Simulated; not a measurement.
# Decaying states in the gap of WSe2F2, part 2 of 3

Aim: relax a made-up compound, WSe2F2, and see how good a tunnel barrier it would be. It is built by putting Se for O in the WO2F2 structure of space group Cmcm, with the volume rescaled by atomic radii. The parent structure comes from the Materials Project.

r2SCAN DFT, plane waves, PAW files (the session's first sound run).

So far. Step 2 (Relaxing the new crystal): The largest force component on a free atom ends at 0.0066 eV/Å.

The structure was built from a prototype and need not be the compound's stable phase.

### Step 3. The bulk crystal and its band edges

The energy window and the wavevectors of the next steps follow from the band edges, so these are searched first, off the mesh as well.

File input.yaml:

```yaml
crystal:
  lattice:
    - [3.7407350609, -4.5217152143, 0.0]
    - [3.7407350609, 4.5217152143, 0.0]
    - [0.0, 0.0, 8.1535464003]
  atoms:
    - { symbol: W, position: [0.6547941643, 0.3452058357, 0.25] }
    - { symbol: W, position: [0.3452058357, 0.6547941643, 0.75] }
    - { symbol: Se, position: [0.7331183322, 0.7524055594, 0.75] }
    - { symbol: Se, position: [0.7524055594, 0.7331183322, 0.25] }
    - { symbol: Se, position: [0.2475944406, 0.2668816678, 0.75] }
    - { symbol: Se, position: [0.2668816678, 0.2475944406, 0.25] }
    - { symbol: F, position: [0.7558450653, 0.2441549347, 0.0540252488] }
    - { symbol: F, position: [0.7558450653, 0.2441549347, 0.4459747512] }
    - { symbol: F, position: [0.2441549347, 0.7558450653, 0.5540252488] }
    - { symbol: F, position: [0.2441549347, 0.7558450653, 0.9459747512] }
kpoints:
  mp_grid: { grid: [6, 6, 4] }
  band_path: { path: [VBM, CBM], npoints: 30 }
scf:
  occupations: { method: fixed }
hamiltonian:
  xc: r2scan
output:
  eigenvalues: true
  write_potential: true
  write_density: true
  volumetric_format: npy
  elf: true
```

Run with:

```bash
$ dft run input.yaml --threads 2 --pin off --max-ram 4096MiB --backend cpu --events-out ev --progress --plain --runs-dir out
```

Numbers of over 12 decimals in the logs are rounded to 6 here.

The program printed:

```text
[...]
Crystal: 10 atoms, lattice volume = 275.827 Å³
Basis set: ecut = 500 eV, 7025 PW (Γ), exchange–correlation on 180×180×240 points (64 copies of the dense FFT grid, shifted against one another)
Bands: 72, of which v1, the nominal top of the filled ones, is band 60 counted from 1 (59 counted from 0)
Symmetry: 8 space group operations
[...]
k-points: 39 of 144
[...]
SCF iter   1: F=—  HF=-45947.936136 eV  |F-HF|=—  |Δ(HF+E_count)|=         —  Δρ=7.87e-3  dr2=2.36e-1  dr2_τ=3.07e-1  ethr=1.77e-3  ⟨swp⟩=4.9  Hψ=8662  notcnv=0  defer=349
[...]
SCF iter   9: F=-45947.975742 eV  HF=-45947.975742 eV  |F-HF|=2.28e-8  |Δ(HF+E_count)|=   1.79e-7  Δρ=2.82e-6  dr2=3.13e-8  dr2_τ=1.20e-9  ethr=8.33e-11  ⟨swp⟩=10.3  Hψ=9943  notcnv=0
SCF 1 converged in 9 iterations: F = -45947.975742 eV  dr2 = 3.13e-8
[...]
NSCF: frozen V_eff on 52 k-points
[...]
SCF converged after 9 iterations
Free energy (F): -45947.975742 eV
[...]
Internal energy: -45947.975742 eV  (E = F + TS)
E sigma→0 (E₀):  -45947.975742 eV
Fermi energy:    3.119577 eV
[...]
--- Band table (eV; the first three rows and the last of 39) ---
  k-point 0: bands = [... 56 lower, 2.0410, 2.1844, 2.2967, 2.3381, 5.0878, 5.2316, 5.3053, 5.7715, ... 8 higher]
  k-point 1: bands = [... 56 lower, 1.9005, 1.9713, 2.3022, 2.3302, 5.1103, 5.2145, 5.3493, 5.6673, ... 8 higher]
  k-point 2: bands = [... 56 lower, 1.5747, 1.5747, 2.3144, 2.3144, 5.1644, 5.1644, 5.4806, 5.4806, ... 8 higher]
  k-point 38: bands = [... 56 lower, 1.7169, 1.7169, 3.0567, 3.0567, 4.7804, 4.7804, 5.3435, 5.3435, ... 8 higher]
```

It took 1.8 min on 2 threads of Arm Neoverse V2, shared host; peak memory 1.6 GiB; 3.5 min of CPU time.

The column dr2 measures how far the density is from self-consistency, as an energy; F and HF (Harris–Foulkes) agree once it is small.

Numbers from this step:

| Item | Value |
| --- | --- |
| free energy | -45947.9757 eV |
| Fermi energy | 3.120 eV |
| gap on the k-mesh | 1.598 eV |
| gap on path | 1.598 eV, by band count; negative where bands overlap |
| direct gap on path | 1.598 eV |
| edge places on path | 0, 0 1/A along the path |

Levels at VBM (eV): -7.18, -7.16, -6.92, -6.89, -6.29, -6.16, -6.15, -6.02, -5.89, -5.69, -5.56, -5.41, -3.77, -3.64, -2.85, -2.75, -2.73, -2.48, -1.94, -1.69, -1.11, -0.73, -0.13, 0.00, 1.60, 1.71, 1.97, 2.63, 3.08, 3.48, 3.88, 3.89, 3.93, 4.02, 6.70, 7.39.

Electrostatic potential energy in the ac plane of the cell as run, not the conventional one, at fractional y = 0.244, with atoms of Se and F within 0.2 Å of it. With pseudopotentials it is smooth inside the atoms' cores, unlike the true potential.

Ten even steps from '_' (-38 eV) to '@' (10 eV), each cell a mean:
```
@@@@@@@@@@@@@@@@@@@@@@%%##@@@@@@
@@@@@@@@@@@@@@@@@@@@@@@@@@@@@@@@
@@@@%%####%%@@@@@@@@@@@@@@@@@@@@
@@%%++++++++##@@@@@@@@@@@@@@@@@@
@@##++****++**%%@@@@@@@@@@@@@@@@
@@**++####++++%%@@@@@@@@@@@@@@@@
@@##++++++==**@@@@@@@@@@@@@@@@@@
@@@@##++++**%%@@@@@@@@@@@@@@@@@@
@@@@@@%%%%@@@@@@@@@@@@@@@@@@@@@@
@@@@@@@@@@@@@@@@@@@@@@@@@@@@@@@@
@@@@@@@@@@@@@@@@@@@@@@++--**@@@@
@@@@@@@@@@@@@@@@@@@@**____::%%@@
@@@@@@@@@@@@@@@@@@%%**____::%%@@
@@@@%%######%%@@%%##**==--**@@@@
@@%%**======**%%**==::==**%%@@@@
@@%%++**##**==**==______==##%%@@
@@##++**##**==**==______==##%%@@
@@%%++++**++++##++::..::++%%@@@@
@@@@%%**++**##%%##**++++**%%@@@@
@@@@@@%%%%%%@@@@%%%%**::__==@@@@
@@@@@@@@@@@@@@@@@@@@**____..%%@@
@@@@@@@@@@@@@@@@@@@@##::__--@@@@
```
Columns run along a (5.9 Å; values clipped at the 3rd and 97th percentile), rows up along c (8.2 Å). Atoms in or near the plane, at fractional coordinates: Se at (0.25, 0.75), Se at (0.27, 0.25), F at (0.76, 0.05), F at (0.76, 0.45).

Valence density in the ac plane of the cell as run, not the conventional one, at fractional y = 0.244, with atoms of Se and F within 0.2 Å of it. It is the smooth field of the valence electrons, not physical close to the nuclei.

Values in e/Å³, 22 rows by 16 columns, each cell a mean:
```
 0  0  0  0  0  0  0  0  0  0  0  1  1  1  0  0
 0  0  0  0  0  0  0  0  0  0  0  0  0  0  0  0
 0  0  0  0  0  0  0  0  0  0  0  0  0  0  0  0
 0  0  1  2  3  1  0  0  0  0  0  0  0  0  0  0
 0  0  2 12 15  4  1  0  0  0  0  0  0  0  0  0
 0  1  3 18 24  6  1  0  0  0  0  0  0  0  0  0
 0  0  1  5  6  2  1  0  0  0  0  0  0  0  0  0
 0  0  0  1  1  1  0  0  0  0  0  0  0  0  0  0
 0  0  0  0  0  0  0  0  0  0  0  0  0  0  0  0
 0  0  0  0  0  0  0  0  0  0  0  0  0  0  0  0
 0  0  0  0  0  0  0  0  0  0  1  2  3  2  0  0
 0  0  0  0  0  0  0  0  0  0  1  7 10  5  1  0
 0  0  0  0  0  0  0  0  0  0  1  6  9  4  1  0
 0  0  0  0  0  0  0  0  0  0  1  2  3  1  0  0
 0  0  1  1  2  2  1  0  0  1  1  1  1  0  0  0
 0  0  1  9 20  9  2  1  1  2  3  2  1  0  0  0
 0  0  2 12 29 13  2  1  1  3  4  2  1  0  0  0
 0  0  1  4  8  4  1  1  1  2  2  1  1  0  0  0
 0  0  0  1  1  1  0  0  0  0  1  1  1  1  0  0
 0  0  0  0  0  0  0  0  0  0  1  4  6  3  0  0
 0  0  0  0  0  0  0  0  0  0  2  7 11  5  1  0
 0  0  0  0  0  0  0  0  0  0  1  4  6  3  1  0
```
Columns run along a (5.9 Å), rows up along c (8.2 Å). Atoms in or near the plane, at fractional coordinates: Se at (0.25, 0.75), Se at (0.27, 0.25), F at (0.76, 0.05), F at (0.76, 0.45).

ELF in the ac plane of the cell as run, not the conventional one, at fractional y = 0.244, with atoms of Se and F within 0.2 Å of it. It is the smooth field of the valence electrons, not physical close to the nuclei.

Values, 22 rows by 16 columns, each cell a mean:
```
0.01 0.05 0.12 0.16 0.16 0.12 0.06 0.02 0.01 0.16 0.53 0.73 0.77 0.69 0.41 0.06
0.08 0.38 0.57 0.64 0.64 0.59 0.43 0.17 0.02 0.02 0.16 0.36 0.40 0.28 0.08 0.01
0.41 0.69 0.77 0.79 0.79 0.78 0.72 0.52 0.14 0.01 0.01 0.05 0.06 0.03 0.01 0.06
0.67 0.79 0.81 0.76 0.74 0.79 0.79 0.69 0.36 0.05 0.00 0.00 0.00 0.00 0.03 0.28
0.75 0.81 0.76 0.49 0.41 0.68 0.80 0.74 0.48 0.11 0.01 0.00 0.00 0.01 0.09 0.46
0.76 0.82 0.73 0.37 0.29 0.62 0.80 0.75 0.50 0.12 0.01 0.00 0.00 0.01 0.11 0.49
0.72 0.81 0.79 0.65 0.61 0.76 0.80 0.73 0.44 0.08 0.01 0.00 0.00 0.01 0.06 0.39
0.56 0.76 0.80 0.80 0.80 0.80 0.77 0.63 0.24 0.02 0.00 0.01 0.01 0.01 0.01 0.14
0.20 0.55 0.70 0.74 0.75 0.71 0.60 0.33 0.05 0.01 0.06 0.17 0.21 0.12 0.02 0.01
0.02 0.16 0.32 0.38 0.38 0.31 0.19 0.05 0.01 0.08 0.37 0.59 0.64 0.53 0.24 0.03
0.01 0.02 0.04 0.05 0.05 0.04 0.03 0.01 0.02 0.27 0.66 0.80 0.81 0.78 0.58 0.16
0.01 0.02 0.09 0.15 0.18 0.19 0.16 0.07 0.05 0.37 0.75 0.74 0.65 0.80 0.72 0.28
0.02 0.16 0.47 0.61 0.64 0.63 0.57 0.33 0.10 0.29 0.69 0.70 0.62 0.78 0.70 0.23
0.06 0.49 0.76 0.80 0.79 0.77 0.76 0.60 0.20 0.14 0.36 0.63 0.73 0.73 0.50 0.09
0.25 0.74 0.83 0.80 0.73 0.74 0.77 0.65 0.28 0.30 0.34 0.27 0.29 0.32 0.17 0.03
0.49 0.82 0.83 0.59 0.31 0.46 0.71 0.60 0.35 0.61 0.71 0.57 0.25 0.09 0.05 0.05
0.53 0.83 0.83 0.52 0.20 0.37 0.69 0.59 0.36 0.65 0.75 0.65 0.31 0.09 0.04 0.06
0.37 0.79 0.84 0.72 0.56 0.63 0.75 0.63 0.31 0.47 0.54 0.38 0.21 0.16 0.09 0.04
0.14 0.63 0.81 0.81 0.78 0.77 0.77 0.64 0.24 0.17 0.26 0.42 0.56 0.57 0.34 0.05
0.03 0.31 0.65 0.74 0.74 0.73 0.69 0.48 0.14 0.20 0.57 0.72 0.71 0.78 0.63 0.16
0.01 0.06 0.23 0.36 0.42 0.42 0.36 0.17 0.07 0.36 0.74 0.69 0.57 0.78 0.73 0.28
0.01 0.01 0.02 0.03 0.04 0.05 0.04 0.02 0.04 0.35 0.73 0.80 0.77 0.81 0.68 0.24
```
Columns run along a (5.9 Å), rows up along c (8.2 Å). Atoms in or near the plane, at fractional coordinates: Se at (0.25, 0.75), Se at (0.27, 0.25), F at (0.76, 0.05), F at (0.76, 0.45).

The searched edges give 1.60 eV, as on the mesh.

### Step 4. Complex bands

This step: r2SCAN DFT, plane waves, PAW files; complex bands by layer matching along the plane's normal.

The same crystal is laid in a cell whose first two vectors span the (001) plane (indices of the standard conventional cell, whose axes can be ordered otherwise than in the bulk input). At fixed energy and wavevector in the plane the solver finds all kz, real and complex. A few wavevectors are listed, (0, 0), (-0.5, -0.5) and (0.5, 0) in units of the plane's reciprocal vectors; the slowest state needn't be among them.

input.yaml: that of step 3 with these lines changed.

```diff
@@ -2,5 +2,5 @@
   lattice:
-    - [3.7407350609, -4.5217152143, 0.0]
-    - [3.7407350609, 4.5217152143, 0.0]
-    - [0.0, 0.0, 8.1535464003]
+    - [5.86847572, 0.0, 0.0]
+    - [-1.099571676, 5.764542428, 0.0]
+    - [0.0, 0.0, 8.1535464]
   atoms:
@@ -17,4 +17,3 @@
 kpoints:
-  mp_grid: { grid: [6, 6, 4] }
-  band_path: { path: [VBM, CBM], npoints: 30 }
+  mp_grid: { grid: [4, 4, 4] }
 scf:
@@ -25,5 +24,6 @@
   eigenvalues: true
-  write_potential: true
-  write_density: true
-  volumetric_format: npy
-  elf: true
+  transmission:
+    leads: [[0, 0]]
+    kpoints: [[0.0, 0.0], [-0.5, -0.5], [0.5, 0.0]]
+    e_range: [-1.0, 2.6]
+    de: 0.07
```

The program printed:

```text
[...]
Crystal: 10 atoms, lattice volume = 275.827 Å³
Basis set: ecut = 500 eV, 7025 PW (Γ), exchange–correlation on 180×180×240 points (64 copies of the dense FFT grid, shifted against one another)
Bands: 72, of which v1, the nominal top of the filled ones, is band 60 counted from 1 (59 counted from 0)
Symmetry: 8 space group operations
[...]
k-points: 21 of 64
[...]
SCF iter   1: F=—  HF=-45947.935965 eV  |F-HF|=—  |Δ(HF+E_count)|=         —  Δρ=7.87e-3  dr2=2.36e-1  dr2_τ=3.07e-1  ethr=1.77e-3  ⟨swp⟩=5.0  Hψ=4667  notcnv=0  defer=187
[...]
SCF iter   9: F=-45947.975566 eV  HF=-45947.975566 eV  |F-HF|=2.28e-8  |Δ(HF+E_count)|=   1.78e-7  Δρ=2.81e-6  dr2=3.12e-8  dr2_τ=1.20e-9  ethr=8.33e-11  ⟨swp⟩=10.3  Hψ=5339  notcnv=0
SCF 1 converged in 9 iterations: F = -45947.975566 eV  dr2 = 3.12e-8
[...]
transmission: 14 of 42 steps passed
transmission: 28 of 42 steps passed
transmission: 42 of 42 steps passed
SCF converged after 9 iterations
Free energy (F): -45947.975566 eV
[...]
Internal energy: -45947.975566 eV  (E = F + TS)
E sigma→0 (E₀):  -45947.975566 eV
Fermi energy:    3.119693 eV
[...]
--- Band table (eV; the first three rows and the last of 21) ---
  k-point 0: bands = [... 56 lower, 2.0410, 2.1844, 2.2968, 2.3382, 5.0877, 5.2315, 5.3053, 5.7715, ... 8 higher]
  k-point 1: bands = [... 56 lower, 1.9005, 1.9714, 2.3023, 2.3303, 5.1103, 5.2145, 5.3493, 5.6673, ... 8 higher]
  k-point 2: bands = [... 56 lower, 1.5748, 1.5748, 2.3145, 2.3145, 5.1644, 5.1644, 5.4806, 5.4806, ... 8 higher]
  k-point 20: bands = [... 56 lower, 1.7169, 1.7169, 3.0568, 3.0568, 4.7804, 4.7804, 5.3435, 5.3435, ... 8 higher]
--- Transmission ---
  basis      : 349 plane waves across, 14 finite elements along
  points     : 3, as listed
  energies   : 52 from -1.000000 to 2.570000 eV about the Fermi level, 0.070000 eV apart; the leads are filled to 0.799190 eV, and channels, transmission and decay are at 0.820000 eV
  crystal 0  : W2Se4F4, at the sites [0, 0], period 8.1535 Å: whole cells are its period
    offset         : up to 0.0000 Å between an atom of the period and one for which it stands
    channels       : 0.000000e0 a spin
    conductance    : none, the energies end too early or step too widely for 300 K: set another output.transmission.e_range or a lower de, or, where they end at an eighth of basis.ecutwfc, a higher one
    slowest decay  : 0.3744 /Å at (0.0000, 0.0000)
```

The job ended after 4.1 min (2 threads; peak memory 1.9 GiB; 7.1 min of CPU time).

This step gave:

* free energy: -45947.9756 eV
* level to which the leads are filled: 0.7992 eV from the Fermi level
* decay constant at the filling level, zone centre: 0.3744 Å⁻¹
* decay constant at the filling level, slowest listed point: 0.3744 Å⁻¹

K parallel (0, 0); values up to 1.5 1/Å, a degenerate pair printed once or twice; energies at which all values exceed this have no row. Im kz of the slowest decaying states against energy, zero at the highest filled level on the SCF mesh:

```csv
energy (eV),decay 1 (Å⁻¹),decay 2 (Å⁻¹),decay 3 (Å⁻¹),decay 4 (Å⁻¹)
-1.00,0.136,0.605,0.711,0.875
-0.86,0.107,0.204,0.459,0.714
-0.72,0.176,0.296,0.405,0.580
-0.58,0.219,0.334,0.575,0.660
-0.44,0.252,0.368,0.653,0.702
-0.30,0.278,0.399,0.703,0.711
-0.16,0.298,0.427,0.707,0.740
-0.02,0.316,0.452,0.702,0.765
0.12,0.331,0.476,0.697,0.776
0.26,0.343,0.499,0.690,0.783
0.40,0.353,0.522,0.683,0.789
0.54,0.362,0.545,0.674,0.792
0.68,0.369,0.570,0.665,0.792
0.89,0.377,0.613,0.648,0.785
1.03,0.380,0.636,0.650,0.773
1.17,0.383,0.623,0.725,0.745
1.31,0.383,0.608,0.709,0.740
1.45,0.383,0.592,0.661,0.757
1.59,0.380,0.586,0.754,0.776
1.73,0.375,0.530,0.660,0.797
1.87,0.360,0.366,0.521,0.539
2.01,0.346,0.393,0.495,0.831
2.15,0.174,0.275,0.464,0.842
2.29,0.379,0.427,0.843,0.848
2.43,0.381,0.423,0.808,0.849
2.57,0.324,0.397,0.497,0.761
```

K parallel (-0.5, -0.5); values up to 1.5 1/Å, a degenerate pair printed once or twice; energies at which all values exceed this have no row. Im kz of the slowest decaying states against energy, zero at the highest filled level on the SCF mesh:

```csv
energy (eV),decay 1 (Å⁻¹),decay 2 (Å⁻¹),decay 3 (Å⁻¹),decay 4 (Å⁻¹)
-1.000,0.201,0.736,0.836,0.943
-0.790,0.328,0.782,0.791,0.930
-0.580,0.146,0.402,0.735,0.845
-0.370,0.219,0.448,0.659,0.893
-0.230,0.252,0.417,0.465,0.736
-0.020,0.290,0.451,0.772,0.840
0.190,0.318,0.471,0.780,0.815
0.400,0.341,0.542,0.774,0.794
0.610,0.360,0.586,0.757,0.772
0.820,0.375,0.617,0.731,0.748
1.030,0.387,0.644,0.691,0.720
1.170,0.393,0.655,0.661,0.697
1.380,0.401,0.538,0.580,0.689
1.590,0.121,0.407,0.473,0.720
1.800,0.316,0.437,0.541,0.568
2.010,0.419,0.628,0.784,0.921
2.220,0.420,0.622,0.810,0.979
2.430,0.421,0.593,0.830,0.967
```

K parallel (0.5, 0); values up to 1.5 1/Å, a degenerate pair printed once or twice; energies at which all values exceed this have no row. Im kz of the slowest decaying states against energy, zero at the highest filled level on the SCF mesh:

```csv
energy (eV),decay 1 (Å⁻¹),decay 2 (Å⁻¹),decay 3 (Å⁻¹),decay 4 (Å⁻¹)
-1.00,0.181,0.666,0.702,0.756
-0.79,0.289,0.691,0.822,1.07
-0.65,0.139,0.259,0.331,0.704
-0.44,0.220,0.404,0.483,0.719
-0.30,0.255,0.435,0.552,0.727
-0.09,0.295,0.480,0.614,0.735
-0.02,0.306,0.494,0.629,0.737
0.05,0.316,0.509,0.642,0.739
0.26,0.341,0.552,0.671,0.741
0.40,0.355,0.585,0.683,0.739
0.61,0.373,0.647,0.695,0.725
0.82,0.386,0.703,0.716,0.836
0.96,0.394,0.710,0.752,0.756
1.17,0.403,0.702,0.779,0.793
1.31,0.409,0.669,0.683,0.791
1.52,0.424,0.506,0.648,0.808
1.66,0.409,0.616,0.815,0.891
1.87,0.179,0.391,0.473,0.613
2.01,0.289,0.388,0.601,0.798
2.22,0.191,0.332,0.572,0.752
2.36,0.405,0.546,0.722,0.887
2.57,0.102,0.408,0.495,0.516
```

At the listed wavevectors the last open channel is at -0.02 eV and the next at +1.66 eV on the grid. At +0.82 eV, the grid energy nearest the filling level (the middle of the gap on the SCF mesh), the slowest state at the listed wavevectors decays with κ = 0.374 Å⁻¹, its amplitude falling by e over 2.7 Å. Through 1 nm of this crystal that state's transmission falls by exp(−2 × 0.374 Å⁻¹ × 10 Å) = 5.6e-4.

### Step 5. Band edges at another level, cutoff 420 eV

This step: PBE DFT, plane waves, PAW files.

The edges again with PBE, at the same atoms. Against that run the cutoff is 420 eV against 500.

input.yaml: that of step 4 with these lines changed.

```diff
@@ -2,5 +2,5 @@
   lattice:
-    - [5.86847572, 0.0, 0.0]
-    - [-1.099571676, 5.764542428, 0.0]
-    - [0.0, 0.0, 8.1535464]
+    - [3.7407350609, -4.5217152143, 0.0]
+    - [3.7407350609, 4.5217152143, 0.0]
+    - [0.0, 0.0, 8.1535464003]
   atoms:
@@ -17,3 +17,4 @@
 kpoints:
-  mp_grid: { grid: [4, 4, 4] }
+  mp_grid: { grid: [6, 6, 4] }
+  band_path: { path: [VBM, CBM], npoints: 30 }
 scf:
@@ -21,9 +22,4 @@
 hamiltonian:
-  xc: r2scan
+  xc: pbe
 output:
   eigenvalues: true
-  transmission:
-    leads: [[0, 0]]
-    kpoints: [[0.0, 0.0], [-0.5, -0.5], [0.5, 0.0]]
-    e_range: [-1.0, 2.6]
-    de: 0.07
```

The program printed:

```text
[...]
Crystal: 10 atoms, lattice volume = 275.827 Å³
Basis set: ecut = 420 eV, 5385 PW (Γ)
Bands: 72, of which v1, the nominal top of the filled ones, is band 60 counted from 1 (59 counted from 0)
Symmetry: 8 space group operations
[...]
k-points: 39 of 144
[...]
SCF iter   1: F=—  HF=-45880.683887 eV  |F-HF|=—  |Δ(HF+E_count)|=         —  Δρ=4.11e-3  dr2=4.24e-2  ethr=1.77e-3  ⟨swp⟩=4.2  Hψ=8610  notcnv=0  defer=315
[...]
SCF iter   9: F=-45880.687296 eV  HF=-45880.687296 eV  |F-HF|=5.63e-8  |Δ(HF+E_count)|=   4.24e-7  Δρ=3.87e-6  dr2=5.90e-8  ethr=8.33e-11  ⟨swp⟩=7.7  Hψ=11515  notcnv=0
SCF 1 converged in 9 iterations: F = -45880.687296 eV  dr2 = 5.90e-8
[...]
SCF converged after 9 iterations
Free energy (F): -45880.687296 eV
[...]
Internal energy: -45880.687296 eV  (E = F + TS)
E sigma→0 (E₀):  -45880.687296 eV
Fermi energy:    3.455595 eV
[...]
--- Band table (eV; the first three rows and the last of 39) ---
  k-point 0: bands = [... 56 lower, 2.4051, 2.5346, 2.6437, 2.6920, 5.2217, 5.3646, 5.4469, 5.9059, ... 8 higher]
  k-point 1: bands = [... 56 lower, 2.2677, 2.3240, 2.6505, 2.6831, 5.2444, 5.3482, 5.4895, 5.8018, ... 8 higher]
  k-point 2: bands = [... 56 lower, 1.9509, 1.9509, 2.6649, 2.6649, 5.2986, 5.2986, 5.6176, 5.6176, ... 8 higher]
  k-point 38: bands = [... 56 lower, 2.0991, 2.0991, 3.3934, 3.3934, 4.9266, 4.9266, 5.4772, 5.4772, ... 8 higher]
```

It took 61 s on 2 threads; peak memory 0.86 GiB.

Numbers from this step:

| Property | Result |
| --- | --- |
| free energy | -45880.6873 eV |
| Fermi energy | 3.456 eV |
| gap on the k-mesh | 1.409 eV |
| gap on path | 1.409 eV, by band count; negative where bands overlap |
| direct gap on path | 1.409 eV |

Levels at VBM (eV): -6.95, -6.93, -6.67, -6.64, -6.05, -5.94, -5.94, -5.78, -5.65, -5.44, -5.33, -5.17, -3.66, -3.52, -2.77, -2.61, -2.58, -2.40, -1.88, -1.63, -1.08, -0.71, -0.13, 0.00, 1.41, 1.52, 1.77, 2.43, 2.80, 3.19, 3.56, 3.62, 3.65, 3.69, 6.18, 6.79.

The searched edges give 1.41 eV, as on the mesh.

Between step 3 and this run (PBE and cutoff 420 eV) the value for the gap on the k-mesh moves from 1.60 eV to 1.41 eV.

(Continued in part 3 of 3.)

[Logs are printed without paths, hosts, clocks, repeated set-up lines and the standing remarks that a program may print on its own settings, such as how far it seeks lower states.]

[Hosts, paths, dates, database ids (printed as entryN), source tags and the programs' standing remarks are cut or masked in the printed files.]
